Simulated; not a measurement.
# PbO (model cell, started as zinc blende): a soft mode frozen in, part 2 of 2

Wanted: the energy along a soft mode of PbO (model cell, started as zinc blende) and the structure at the end.

DFT PBEsol, scalar-relativistic, plane waves, PAW.

So far. Step 5 (Energy along the mode, all amplitudes (two of the runs …): The lowest of the steps tried is at 0.32 Å, 12.8 meV/atom below the parent; the bottom of the well need not coincide with a step. Step 7 (The new phase in its own primitive cell): The largest force component left is 0.45 meV/Å and the pressure is 0.000 GPa, within the tolerances set. The cell now holds 20.22 Å³/atom. The relaxed cell has a, b, c = 3.982, 3.992, 5.089 Å (conventional setting).

The structure was built from a prototype and need not be the compound's stable phase.

**8. Modes of the new phase, k-mesh 6×6×6**

A relaxed structure may still be a saddle point, so its zone-centre modes are computed. The response to a homogeneous field gives the Born charges and the dielectric tensor, and its change with displacement the Raman tensors.

File input.yaml:

```yaml
crystal:
  lattice:
    - [3.9821147663, 0.0, 0.0]
    - [0.0, 3.9921390887, 0.0]
    - [0.0, 0.0, 5.0888381368]
  atoms:
    - { symbol: Pb, position: [0.5, 0.0, 0.2328284601] }
    - { symbol: Pb, position: [0.0, 0.5, 0.7671715399] }
    - { symbol: O, position: [0.5, 0.5, 0.0005319043] }
    - { symbol: O, position: [0.0, 0.0, 0.9994680957] }
kpoints:
  mp_grid: { grid: [6, 6, 6] }
hamiltonian:
  xc: pbesol
scf:
  occupations: { method: fixed }
output:
  eigenvalues: true
phonons:
  method: dfpt
  dielectric: true
  rigid_motions: translations
  raman: true
```

Launch:

```console
dft run input.yaml --threads 4 --pin off --max-ram 7168MiB --backend cpu --events-out ev --progress --plain --runs-dir out
```

Run time: 4.3 min. Hardware: 4 threads of Intel Xeon 6975P-C (Granite Rapids), shared host; peak memory 2.8 GiB; 17 min of CPU time.

Numbers from this step:

```
sum-rule residual before enforcement                    : 1.21e-4 eV/Å²
miss of the charge sum rule                             : 0.002401 e
estimated error of the dielectric tensor                : 0.01947
estimated error of the Born charges                     : 0.01636 e
point group                                             : mmm
highest optical mode at the zone centre (no LO-TO term) : 405.9 cm⁻¹
lowest optical zone-centre mode                         : 81.88 cm⁻¹
mean high-frequency dielectric constant                 : 6.518
largest Born charge (third of the trace)                : 2.847 e
mean static dielectric constant                         : 15.84
top of the zone-centre spectrum with the field          : 467.8 cm⁻¹
```

Without the LO-TO term. Patterns of degenerate modes are one choice out of their space. The modes at Γ (shares of kinetic energy by element, %):

| mode | frequency (cm⁻¹) | symmetry | Pb % | O % |
| --- | --- | --- | --- | --- |
| 1 | 0.0 | acoustic | 93 | 7 |
| 2 | 0.0 | acoustic | 93 | 7 |
| 3 | 0.0 | acoustic | 93 | 7 |
| 4 | 81.9 | not assigned | 99 | 1 |
| 5 | 81.9 | not assigned | 99 | 1 |
| 6 | 145.8 | Ag | 100 | 0 |
| 7 | 252.9 | B2u | 7 | 93 |
| 8 | 254.2 | B3u | 7 | 93 |
| 9 | 340.5 | Ag | 0 | 100 |
| 10 | 389.7 | B1u | 7 | 93 |
| 11 | 405.6 | B2g | 1 | 99 |
| 12 | 405.9 | B3g | 1 | 99 |

Displacements in mode 4 (81.9 cm⁻¹), the largest set to 1:
```
Pb1  0.00  1.00  0.00
Pb2  0.00 -1.00  0.00
O3   0.00  0.26  0.00
O4   0.00 -0.26  0.00
```

Displacements in mode 12 (405.9 cm⁻¹), the largest set to 1:
```
Pb1  0.00  0.02  0.00
Pb2  0.00 -0.02  0.00
O3   0.00 -1.00  0.00
O4   0.00  1.00  0.00
```

Optical modes at the zone centre, without and with the macroscopic field of the longitudinal modes; each column is sorted by frequency, so a row need not hold one and the same mode. Modes with and without the field, by row:

| rank among optical modes | no field (cm⁻¹) | q along (1, 0, 0) (cm⁻¹) | q along (0, 1, 0) (cm⁻¹) | q along (0, 0, 1) (cm⁻¹) |
| --- | --- | --- | --- | --- |
| 1 | 81.9 | 81.9 | 81.9 | 81.9 |
| 2 | 81.9 | 81.9 | 81.9 | 81.9 |
| 3 | 145.8 | 145.8 | 145.8 | 145.8 |
| 4 | 252.9 | 252.9 | 254.2 | 252.9 |
| 5 | 254.2 | 340.5 | 340.5 | 254.2 |
| 6 | 340.5 | 389.7 | 389.7 | 340.5 |
| 7 | 389.7 | 405.6 | 405.6 | 405.6 |
| 8 | 405.6 | 405.9 | 405.9 | 405.9 |
| 9 | 405.9 | 431.1 | 430.6 | 467.8 |

Born charge (rows field, columns displacement) (e), principal values of the symmetric part by kind of site:

| atom | atoms with these values | low | middle | high | mean |
| --- | --- | --- | --- | --- | --- |
| Pb1 | 2 | 2.25 | 3.15 | 3.15 | 2.85 |
| O3 | 2 | -3.15 | -3.15 | -2.25 | -2.85 |

In full for Pb1:

```
3.15 0.00 0.00
0.00 3.15 0.00
0.00 0.00 2.25
```

High-frequency dielectric tensor:

```
6.69 0.00 0.00
0.00 6.70 0.00
0.00 0.00 6.17
```

Static dielectric tensor (ions relaxed, fixed cell):

```
19.24  0.00  0.00
 0.00 19.40  0.00
 0.00  0.00  8.89
```

Transverse modes. Lines of the infrared spectrum (strongest = 100):

| position (cm⁻¹) | lines merged | relative intensity |
| --- | --- | --- |
| 82 | 2 | 0.0 |
| 146 | 1 | 0.0 |
| 253 | 1 | 100 |
| 254 | 1 | 100 |
| 340 | 1 | 0.0 |
| 390 | 1 | 51 |
| 406 | 2 | 0.0 |

Activity x (w_L - w)^4 (n + 1)/w, 532 nm, 300 K; the tensors are static ones, while 532 nm light lies above the computed direct gap, where resonance would change the heights; modes without the macroscopic field alone. Lines of the Raman spectrum (strongest = 100):

| position (cm⁻¹) | lines merged | relative intensity |
| --- | --- | --- |
| 82 | 2 | 19 |
| 146 | 1 | 100 |
| 253 | 1 | 0.0 |
| 254 | 1 | 0.0 |
| 340 | 1 | 23 |
| 390 | 1 | 0.0 |
| 406 | 2 | 3.2 |

Before it was imposed, the acoustic sum rule was missed by 1.2e-4 eV/Å² and the charge sum rule by 0.0024 e. Small misses are needed for a sound result but don't prove that mesh and cutoff are converged. The lowest optical mode is real, 81.9 cm⁻¹.

The log warns of the k mesh: “the force constants stand on the 6×6×6 k-mesh, whose period is 12.34 times the interband length at k = (-0.5000, -0.5000, 0.0000), direct gap 2.274 eV, under 14: take them and everything formed from them as unconverged”.

**9. What came out**

```
unstable mode of the parent                                                      : q = (0, -0.5, -0.5), 141i cm⁻¹
depth at the lowest point sampled                                                : 12.8 meV/atom
largest atomic shift at that point                                               : 0.32 Å
space group reached (within 0.01 Å)                                              : Pmmn
energy gained over the parent (first relaxation, on the mesh of the frozen mode) : 242 meV/atom
volume per atom, phase reached                                                   : 20.2 Å³
gap on the k-mesh, phase reached                                                 : 1.25 eV
lowest optical zone-centre mode, phase reached                                   : 81.9 cm⁻¹
highest optical mode at the zone centre (no LO-TO term), phase reached           : 406 cm⁻¹
```

Along this mode the structure falls into Pmmn, 242 meV/atom below the parent. At the parent's cell the well is 12.80 meV/atom deep on the steps tried, with its lowest point at a shift of 0.32 Å. Relaxing atoms and cell changes the gain by +229.39 meV/atom against the lowest step (energies at zero smearing). Most of the total comes from this relaxation. The new phase has no imaginary mode at the zone centre of its cell; other wavevectors were not checked. Of the 4 patterns followed to their end from this parent, this one reaches the lowest energy. Each path keeps the symmetry of its pattern, so a lower phase may lie along a pattern not tried. With the field response the log warns that the k mesh is coarse for the force constants too, so the frequencies may not be converged. The program warns that the interpolation holds no quadrupole term, so branches close to Γ can be off in this crystal. Spin-orbit coupling is left out, which can matter for the heavy elements here. The starting cell was built on a prototype and not taken from a measurement, so the phase need not exist.

[Logs are printed without paths, hosts, clocks, repeated set-up lines and the standing remarks that a program may print on its own settings, such as how far it seeks lower states.]

[Hosts, paths, dates, database ids (printed as entryN), source tags and the programs' standing remarks are cut or masked in the printed files.]
